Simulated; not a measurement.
# Se on Al(100): change of the work function

How does Se on the hollow site change the work function of Al(100) as the layer fills?

Program: an electronic-structure code. Level of theory: plane-wave DFT, PBE-D3(BJ), built-in PAW. Results are calculated unless marked as measured.

### 1. Set-up

The cell holds 4 atoms: 4 Al. Cell: a = 2.864 Å, b = 2.864 Å, c = 24.075 Å, α = 90.0°, β = 90.0°, γ = 90.0°. Vacuum lies along c.

### 2. The clean slab

The bare slab comes first, as the zero from which every change is counted. The two lowest layers are held at bulk places and the upper ones relax. The dipole correction removes the false field that a one-sided slab makes across the periodic vacuum, so each face gets a flat vacuum level of its own.

input.yaml

```yaml
crystal:
  lattice:
    - [2.8637824638, 0.0, 0.0]
    - [0.0, 2.8637824638, 0.0]
    - [0.0, 0.0, 24.075]
  atoms:
    - { symbol: Al, position: [0.5, 0.5, 0.3738317757] }
    - { symbol: Al, position: [0.0, 0.0, 0.4579439252] }
    - { symbol: Al, position: [0.5, 0.5, 0.5420560748] }
    - { symbol: Al, position: [0.0, 0.0, 0.6261682243] }
kpoints:
  mp_grid: { grid: [10, 10, 1] }
hamiltonian:
  xc: pbe
  dispersion: d3bj
scf:
  occupations: { method: fermi_dirac, width: 0.1 }
  convergence: { dr2_threshold: 1.0e-08 }
efield:
  axis: 3
  dipole_correction: true
  ramp_position: 0.97
  ramp_width: 0.06
relax:
  f_tol: 0.02
  max_steps: 60
  constraints: [{ sites: [0, 1] }]
output:
  write_potential: true
  write_density: true
  volumetric_format: npy
```

On the command line:

```console
dft run input.yaml --threads 4 --pin off --max-ram 6144MiB --backend cpu --events-out ev --progress --plain --runs-dir out
```

Numbers of over 12 decimals in the logs are rounded to 6 here.

The log of the run:

```text
Engine: dft, aarch64-unknown-linux-gnu
Pseudopotentials: kind: paw
Pseudopotential: Al, paw, valence charge 3, recommended cutoff 420 eV (normal), Al.paw
Functional definition: PBE
  parameter kappa = 0.804
  parameter beta = 0.066725
  exchange = pbe_x(kappa = kappa, mu = beta*pi^2/3)
  correlation = pbe_c(beta = beta)
Crystal: 4 atoms, lattice volume = 197.445 Å³
Basis set: ecut = 420 eV, 3877 PW (Γ), exchange–correlation on 40×40×324 points (8 copies of the dense FFT grid, shifted against one another)
Bands: 10, of which v1, the nominal top of the filled ones, is band 6 counted from 1 (5 counted from 0)
Symmetry: 8 space group operations
k-points: 21 of 100
Non-local potential: Al, projectors of the file, l = 0: 2, l = 1: 2, l = 2: 1
PAW form: soft (Blöchl's): semilocal exchange-correlation on the pseudo side does not see the compensation charge
PAW one-centre angular grid: Al, 110 points (default); XC on 64 Gauss nodes
Initial density: superposition of atomic densities (neutral atoms: chi_scale 0, normalization atom), corrected by the library's trained network
Initial wavefunctions: pseudopotential atomic-orbital guess
Functional: x = pbe(κ = 0.804, μ = 0.219515), c = pbe(β = 0.066725)
SCF iter   1: F=—  HF=-2149.981487 eV  |F-HF|=—  |Δ(HF+E_count)|=         —  Δρ=1.17e-3  dr2=6.88e-3  ethr=1.77e-3  p=0.000 e·Å  D=4.85e-14 V/Å  ΔV_dip=-0.00 eV  dr2_dipole=2.43e-11  V_vac-E_F(+/−)=4.18/4.18 eV  ⟨swp⟩=8.0  Hψ=1869  notcnv=0
efield: sawtooth ramp at fractional position 0.9700 (set: `efield.ramp_position`, or a place that a band, a saddle search or an elastic batch's reference lends), width 0.0600; the density the first Hamiltonian is built on has a dipole p = 0.000 e·Å; the dipole correction subtracts the counter field D = 4.85e-14 V/Å, which shifts the + side's vacuum level by -0.00 eV against the − side's; the planar-averaged density in the ramp window peaks in size at 7.4e-6 e/Å³
preconditioner: auto → LDOS  [metal: Δε(μ)=0.082 eV  Ē_g=6.208 eV  σ=0.100 eV  W_gap=0.20  n_scr=12 (ndim 8)  ℏωp=9.2 eV  f_vac=0.539  D(μ)=2.20/eV (n_scr^D=10)  β→1.0]
SCF iter   2: F=—  HF=-2149.980927 eV  |F-HF|=—  |Δ(HF+E_count)|=   5.60e-4  Δρ=3.01e-4  dr2=2.23e-4  ethr=5.73e-5  p=0.000 e·Å  D=1.54e-5 V/Å  ΔV_dip=-0.00 eV  dr2_dipole=4.74e-10  V_vac-E_F(+/−)=4.35/4.35 eV  ⟨swp⟩=2.4  Hψ=510  notcnv=0
SCF iter   3: F=—  HF=-2149.981119 eV  |F-HF|=—  |Δ(HF+E_count)|=   1.92e-4  Δρ=9.38e-5  dr2=6.22e-5  ethr=1.86e-6  p=0.000 e·Å  D=9.18e-7 V/Å  ΔV_dip=-0.00 eV  dr2_dipole=4.36e-13  V_vac-E_F(+/−)=4.35/4.35 eV  ⟨swp⟩=2.4  Hψ=387  notcnv=0
SCF iter   4: F=—  HF=-2149.981293 eV  |F-HF|=—  |Δ(HF+E_count)|=   1.74e-4  Δρ=2.94e-5  dr2=1.97e-6  ethr=5.18e-7  p=0.000 e·Å  D=1.50e-6 V/Å  ΔV_dip=-0.00 eV  dr2_dipole=3.61e-11  V_vac-E_F(+/−)=4.35/4.35 eV  ⟨swp⟩=2.6  Hψ=340  notcnv=0
SCF iter   5: F=—  HF=-2149.981296 eV  |F-HF|=—  |Δ(HF+E_count)|=   3.15e-6  Δρ=4.03e-6  dr2=7.98e-8  ethr=1.64e-8  p=0.000 e·Å  D=4.32e-7 V/Å  ΔV_dip=-0.00 eV  dr2_dipole=1.45e-12  V_vac-E_F(+/−)=4.35/4.35 eV  ⟨swp⟩=2.5  Hψ=386  notcnv=0
SCF iter   6: F=-2149.981296 eV  HF=-2149.981296 eV  |F-HF|=6.94e-9  |Δ(HF+E_count)|=   8.29e-8  Δρ=5.83e-7  dr2=2.88e-9  ethr=8.33e-11  p=-0.000 e·Å  D=-3.86e-8 V/Å  ΔV_dip=0.00 eV  dr2_dipole=1.35e-13  V_vac-E_F(+/−)=4.34/4.34 eV  ⟨swp⟩=10.0  Hψ=1476  notcnv=0
SCF 1 converged in 6 iterations: F = -2149.981296 eV  dr2 = 2.88e-9
  greatest PAW one-centre occupation: 0.476 electrons in one spin orbital (limit 2), on the Al atom at site 3 (counted from 0), in its partial waves of l = 0
relax step   1: F+E_penalty+E_count = -2149.98129624 eV  Δ(F+E_penalty+E_count) = +0.000e0 eV  max|allowed force component| = 8.636e-2 eV/Å  Δτ_max = 0.0000 Å  (6 SCF iters, accepted)
Initial density: handed on by an earlier stage of this run
Initial wavefunctions: those handed on with the density
iter 1 solved again at ethr=3.08e-4 eV; its pass at ethr=3.10e-3 eV (dr2=3.69e-2 eV) is discarded
SCF iter   1: F=—  HF=-2149.989008 eV  |F-HF|=—  |Δ(HF+E_count)|=         —  Δρ=1.45e-3  dr2=3.67e-2  ethr=3.08e-4  p=-0.000 e·Å  D=-4.46e-8 V/Å  ΔV_dip=0.00 eV  dr2_dipole=4.74e-3  V_vac-E_F(+/−)=4.34/4.34 eV  ⟨swp⟩=1.9  Hψ=1422  notcnv=0
efield: sawtooth ramp at fractional position 0.9700 (set: `efield.ramp_position`, or a place that a band, a saddle search or an elastic batch's reference lends), width 0.0600; the density the first Hamiltonian is built on has a dipole p = -0.000 e·Å; the dipole correction subtracts the counter field D = -4.46e-8 V/Å, which shifts the + side's vacuum level by +0.00 eV against the − side's; the planar-averaged density in the ramp window peaks in size at 9.2e-8 e/Å³
preconditioner: auto → LDOS  [metal: Δε(μ)=0.164 eV  Ē_g=6.145 eV  σ=0.100 eV  W_gap=0.37  n_scr=12 (ndim 8)  ℏωp=9.2 eV  f_vac=0.532  D(μ)=2.16/eV (n_scr^D=10)  β→1.0]
SCF iter   2: F=—  HF=-2149.985121 eV  |F-HF|=—  |Δ(HF+E_count)|=   3.89e-3  Δρ=4.36e-4  dr2=4.18e-3  ethr=3.06e-4  p=0.000 e·Å  D=1.83e-4 V/Å  ΔV_dip=-0.00 eV  dr2_dipole=1.06e-3  V_vac-E_F(+/−)=4.34/4.34 eV  ⟨swp⟩=1.7  Hψ=251  notcnv=0
SCF iter   3: F=—  HF=-2149.985087 eV  |F-HF|=—  |Δ(HF+E_count)|=   3.38e-5  Δρ=1.10e-4  dr2=4.81e-5  ethr=3.48e-5  p=0.000 e·Å  D=4.15e-4 V/Å  ΔV_dip=-0.01 eV  dr2_dipole=8.04e-6  V_vac-E_F(+/−)=4.32/4.33 eV  ⟨swp⟩=2.0  Hψ=296  notcnv=0
SCF iter   4: F=—  HF=-2149.985339 eV  |F-HF|=—  |Δ(HF+E_count)|=   2.52e-4  Δρ=4.09e-5  dr2=2.36e-5  ethr=4.01e-7  p=0.000 e·Å  D=3.60e-4 V/Å  ΔV_dip=-0.01 eV  dr2_dipole=4.43e-7  V_vac-E_F(+/−)=4.32/4.33 eV  ⟨swp⟩=2.2  Hψ=373  notcnv=0
SCF iter   5: F=—  HF=-2149.985336 eV  |F-HF|=—  |Δ(HF+E_count)|=   2.97e-6  Δρ=1.57e-5  dr2=2.95e-6  ethr=1.97e-7  p=0.000 e·Å  D=4.52e-4 V/Å  ΔV_dip=-0.01 eV  dr2_dipole=3.25e-7  V_vac-E_F(+/−)=4.32/4.33 eV  ⟨swp⟩=2.0  Hψ=286  notcnv=0
SCF iter   6: F=—  HF=-2149.985336 eV  |F-HF|=—  |Δ(HF+E_count)|=   1.01e-7  Δρ=3.63e-6  dr2=1.51e-7  ethr=2.46e-8  p=0.000 e·Å  D=4.45e-4 V/Å  ΔV_dip=-0.01 eV  dr2_dipole=3.71e-8  V_vac-E_F(+/−)=4.32/4.33 eV  ⟨swp⟩=2.0  Hψ=259  notcnv=0
SCF iter   7: F=—  HF=-2149.985336 eV  |F-HF|=—  |Δ(HF+E_count)|=   3.76e-8  Δρ=1.34e-6  dr2=1.92e-8  ethr=1.26e-9  p=0.000 e·Å  D=4.48e-4 V/Å  ΔV_dip=-0.01 eV  dr2_dipole=1.60e-9  V_vac-E_F(+/−)=4.32/4.33 eV  ⟨swp⟩=2.0  Hψ=291  notcnv=0
SCF iter   8: F=-2149.985336 eV  HF=-2149.985336 eV  |F-HF|=1.79e-9  |Δ(HF+E_count)|=   2.18e-9  Δρ=2.27e-7  dr2=3.52e-10  ethr=8.33e-11  p=0.000 e·Å  D=4.49e-4 V/Å  ΔV_dip=-0.01 eV  dr2_dipole=1.95e-11  V_vac-E_F(+/−)=4.32/4.33 eV  ⟨swp⟩=9.0  Hψ=1360  notcnv=0
SCF 2 converged in 8 iterations: F = -2149.985336 eV  dr2 = 3.52e-10
  greatest PAW one-centre occupation: 0.477 electrons in one spin orbital (limit 2), on the Al atom at site 3 (counted from 0), in its partial waves of l = 0
relax step   2: F+E_penalty+E_count = -2149.98533614 eV  Δ(F+E_penalty+E_count) = -4.040e-3 eV  max|allowed force component| = 3.616e-2 eV/Å  Δτ_max = 0.1078 Å  (8 SCF iters, accepted)
SCF iter   1: F=—  HF=-2149.986526 eV  |F-HF|=—  |Δ(HF+E_count)|=         —  Δρ=4.73e-4  dr2=3.81e-3  ethr=3.58e-4  p=0.000 e·Å  D=4.49e-4 V/Å  ΔV_dip=-0.01 eV  dr2_dipole=6.21e-4  V_vac-E_F(+/−)=4.32/4.33 eV  ⟨swp⟩=2.3  Hψ=761  notcnv=0
efield: sawtooth ramp at fractional position 0.9700 (set: `efield.ramp_position`, or a place that a band, a saddle search or an elastic batch's reference lends), width 0.0600; the density the first Hamiltonian is built on has a dipole p = 0.000 e·Å; the dipole correction subtracts the counter field D = 4.49e-4 V/Å, which shifts the + side's vacuum level by -0.01 eV against the − side's; the planar-averaged density in the ramp window peaks in size at 1.8e-7 e/Å³
preconditioner: auto → LDOS  [metal: Δε(μ)=0.010 eV  Ē_g=6.173 eV  σ=0.100 eV  W_gap=0.03  n_scr=12 (ndim 8)  ℏωp=9.2 eV  f_vac=0.536  D(μ)=2.18/eV (n_scr^D=10)  β→1.0]
SCF iter   2: F=—  HF=-2149.986062 eV  |F-HF|=—  |Δ(HF+E_count)|=   4.64e-4  Δρ=1.34e-4  dr2=3.09e-4  ethr=3.17e-5  p=0.000 e·Å  D=4.54e-4 V/Å  ΔV_dip=-0.01 eV  dr2_dipole=6.51e-5  V_vac-E_F(+/−)=4.32/4.34 eV  ⟨swp⟩=2.2  Hψ=459  notcnv=0
SCF iter   3: F=—  HF=-2149.986049 eV  |F-HF|=—  |Δ(HF+E_count)|=   1.30e-5  Δρ=3.89e-5  dr2=1.04e-5  ethr=2.58e-6  p=0.000 e·Å  D=2.63e-4 V/Å  ΔV_dip=-0.01 eV  dr2_dipole=9.55e-7  V_vac-E_F(+/−)=4.33/4.34 eV  ⟨swp⟩=1.8  Hψ=296  notcnv=0
SCF iter   4: F=—  HF=-2149.986278 eV  |F-HF|=—  |Δ(HF+E_count)|=   2.29e-4  Δρ=7.16e-6  dr2=4.77e-7  ethr=8.71e-8  p=0.000 e·Å  D=3.17e-4 V/Å  ΔV_dip=-0.01 eV  dr2_dipole=1.11e-8  V_vac-E_F(+/−)=4.33/4.34 eV  ⟨swp⟩=2.5  Hψ=354  notcnv=0
SCF iter   5: F=—  HF=-2149.986277 eV  |F-HF|=—  |Δ(HF+E_count)|=   1.15e-6  Δρ=1.63e-6  dr2=2.70e-8  ethr=3.97e-9  p=0.000 e·Å  D=3.11e-4 V/Å  ΔV_dip=-0.01 eV  dr2_dipole=4.34e-9  V_vac-E_F(+/−)=4.33/4.34 eV  ⟨swp⟩=2.5  Hψ=346  notcnv=0
SCF iter   6: F=-2149.986277 eV  HF=-2149.986277 eV  |F-HF|=3.61e-9  |Δ(HF+E_count)|=   1.55e-8  Δρ=3.95e-7  dr2=1.09e-9  ethr=8.33e-11  p=0.000 e·Å  D=3.09e-4 V/Å  ΔV_dip=-0.01 eV  dr2_dipole=3.15e-11  V_vac-E_F(+/−)=4.33/4.34 eV  ⟨swp⟩=9.1  Hψ=1362  notcnv=0
SCF 3 converged in 6 iterations: F = -2149.986277 eV  dr2 = 1.09e-9
relax step   3: F+E_penalty+E_count = -2149.98627709 eV  Δ(F+E_penalty+E_count) = -9.410e-4 eV  max|allowed force component| = 6.455e-3 eV/Å  Δτ_max = 0.0363 Å  (6 SCF iters, accepted)
NSCF: frozen V_eff on 21 k-points
the search or the solves at the SCF's close seem to have found levels that the self-consistency loop had missed (the run counts 1). By its estimate they hold under 1e-12 electrons; where the run keeps them, the occupations were computed again with them
WARN: The output density's exchange-correlation potential varies sharply where the density is thin. Do not read a vacuum level from v_tot or v_xc, or from such a field of the output density. On a cell that repeats whose density bears no net charge and no dipole along the vacuum's axis use v_es (v_loc + v_h of the components); under efield.dipole_correction with no amplitude use v_es + v_field, which holds any externa [...]
SCF converged after 6 iterations
Free energy (F): -2149.986277 eV
Harris-Foulkes:  -2149.986277 eV  (|F-HF|=3.61e-9)
Internal energy: -2149.915924 eV  (E = F + TS)
E sigma→0 (E₀):  -2149.951101 eV
Entropy (-TS):   -0.070353 eV (-17.588 meV/atom)
Fermi energy:    -0.164806 eV
Dipole field:    D = 0.000317 V/Å  (p = 0.000345 e·Å, saw-weighted, corrected)
Work function:   Φ+ = 4.3286 eV   Φ− = 4.3362 eV
Levels:          The Fermi level and band energies are counted from a zero that moves with the ramp; work functions are not
--- Per-component energies (eV) ---
  E_band       = -50.390255
  E_kinetic    = 85.347508
  E_local      = -2729.842386  (includes V_loc(G=0)·N_el)
  E_nonlocal   = 41.889543
  E_hartree    = 1339.073583
  E_xc         = -155.706452
  E_vxc        = -111.483236  (∫ρ·V_xc dr)
  E_paw        = -1869.089918  (= ΣΔE_a)
  E_vpaw       = -14.448356  (= ΣTr[D̂ρ^β])
  E_aug_tail   = -0.000009  (compensation charges beyond the density's cutoff)
  E_efield     = 0.000000  (sawtooth field / dipole correction)
  E_vefield    = -0.000111  (∫n·V_field dr)
  E_ewald      = 1139.361321
  E_disp       = -0.949113  (pairwise vdW)
  E_smearing   = -0.070353  (= −TS)
  E_closure    = -0.000000  (closes the sum)
  Σ components = -2149.986277   (vs F -2149.986277, Δ=0.00e0)
--- Forces (eV/Å), atoms counted from 1 ---
  atom   1  Al    -0.00000000     0.00000000    -0.08383995
  atom   2  Al     0.00000000     0.00000000     0.07377988
  atom   3  Al    -0.00000000     0.00000000     0.00645466
  atom   4  Al    -0.00000000     0.00000000     0.00360391
  max |Σ_I F_I| component: 1.50e-6 eV/Å
--- Band table (eV; the first three rows and the last of 21) ---
  k-point 0: bands = ["-10.7238", "-9.3770", "-7.2350", "-4.4676", "-2.1451", "1.2367", "3.2702", "4.1360", "4.3839", "5.5600"]
  k-point 1: bands = ["-10.5440", "-9.1986", "-7.0585", "-4.2919", "-1.9779", "1.3978", "3.0798", "3.4423", "4.2926", "4.3179"]
  k-point 2: bands = ["-10.0059", "-8.6647", "-6.5302", "-3.7672", "-1.4787", "0.3203", "1.6005", "1.9432", "3.6665", "3.9917"]
  k-point 20: bands = ["-2.5786", "-2.5786", "-1.3398", "-1.3398", "-1.2707", "-1.2470", "0.1230", "0.1447", "0.6771", "0.6771"]
--- Relaxed structure (3 steps of the walk, 3 accepted, 0 SCFs on fresh bases) ---
  F+E_penalty+E_count = -2149.98627709 eV   max|allowed force component| = 6.455e-3 eV/Å
  atoms:
    - { symbol: Al, position: [0.5, 0.5, 0.373832] }
    - { symbol: Al, position: [0.0, 0.0, 0.457944] }
    - { symbol: Al, position: [0.5, 0.5, 0.543951] }
    - { symbol: Al, position: [0, 0.0, 0.629138] }
```

It took 8.8 s on 4 threads of Arm Neoverse N1, shared host; peak memory 0.38 GiB.

Relaxation path:

```csv
step,energy less that of the first step (eV),largest force component (eV/Å)
1,0.0000,0.0864
2,-0.0040,0.0362
3,-0.0050,0.0065
```

Forces are held to the 8 operations that the run works with; a distortion that breaks them can't arise in this run.

The atoms that moved most (Å):

```csv
atom,dx,dy,dz,length
Al4,0.000,0.000,0.072,0.072
Al3,0.000,0.000,0.046,0.046
```

This step gave:

- energy at zero smearing: -2149.9511 eV
- work function, upper face: 4.329 eV
- dipole along the normal: 3.45e-4 e·Å

Running mean over 2.025 Å of the planar mean; the ramp of the sawtooth is left out. Electron's electrostatic potential energy less the Fermi level against z:

```csv
z (Å),electron's electrostatic potential energy less the Fermi level (eV)
3.0,4.34
3.5,4.34
4.0,4.34
4.5,4.33
5.0,4.33
5.5,4.32
6.0,4.27
6.5,4.10
7.0,3.55
7.5,1.92
8.0,-0.458
8.5,-2.75
9.0,-4.11
9.5,-4.47
10.0,-4.57
10.5,-4.63
11.0,-4.62
11.5,-4.51
12.0,-4.48
12.5,-4.49
13.0,-4.57
13.5,-4.54
14.0,-4.47
14.5,-4.39
15.0,-4.23
15.5,-3.28
16.0,-1.16
16.5,1.26
17.0,3.20
17.5,3.99
18.0,4.23
18.5,4.30
19.0,4.32
19.5,4.33
20.0,4.33
20.5,4.33
21.0,4.33
```

The relaxation took 3 steps and lowered the energy by 0.0050 eV; the largest force on the free atoms ends at 0.0065 eV/Å.

The work function of the upper face is 4.33 eV.

[end of part 1 of 5]

[Logs are printed without paths, hosts, clocks, repeated set-up lines and the standing remarks that a program may print on its own settings, such as how far it seeks lower states.]

[Hosts, paths, dates, database ids (printed as entryN), source tags and the programs' standing remarks are cut or masked in the printed files.]

[Maps of the electrostatic potential energy from the program leave out the sawtooth potential of an applied field or a dipole correction, so their vacuum need not be flat; planar profiles and work functions include it.]
